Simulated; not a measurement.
Computed results, one entry a study.

**Zr2NS2 MXene monolayer in a perpendicular field**

The cell holds 5 atoms: 2 S, 2 Zr and 1 N. Cell: a = 3.409 Å, b = 3.409 Å, c = 23.724 Å, α = 90.0°, β = 90.0°, γ = 120.0°. Vacuum lies along c.

```yaml
method: plane-wave DFT, PBE-D3(BJ), built-in PAW (set soft_1); PAW set soft_1 (and 3 further levels or steps)
program: unnamed code
settings_of_one_run: cutoff 420 eV, 18×18×1 k-mesh, smearing width 0.02585 eV, 1 layers, stack Zr2NS2 MXene monolayer, PAW set soft 1
cost: 11 runs, 3.4 min in all on 4 threads of Arm Neoverse V2, shared host (the runs of this entry)
notes: The program’s warnings: xc potential rough in thin density. The main runs have no spin polarisation; a magnetic state could lie lower and would change these results. The field series itself is without spin-orbit coupling. The MXene’s terminations sit over the metal atoms of its far layer; the site over carbon or nitrogen, which some compounds prefer, was not run.
gap_without_field: none
work_function_upper_face: 5.79 eV
equivalent_conductor_thickness_atoms_held: 7.48 Å
```

The induced dipole equals that of a perfect conductor 7.48 Å thick, while the outer atoms lie 5.72 Å apart. There is no gap over 0.03 eV, with or without the field.

[Logs are printed without paths, hosts, clocks, repeated set-up lines and the standing remarks that a program may print on its own settings, such as how far it seeks lower states.]

[Hosts, paths, dates, database ids (printed as entryN), source tags and the programs' standing remarks are cut or masked in the printed files.]

[Maps of the electrostatic potential energy from the program leave out the sawtooth potential of an applied field or a dipole correction, so their vacuum need not be flat; planar profiles and work functions include it.]
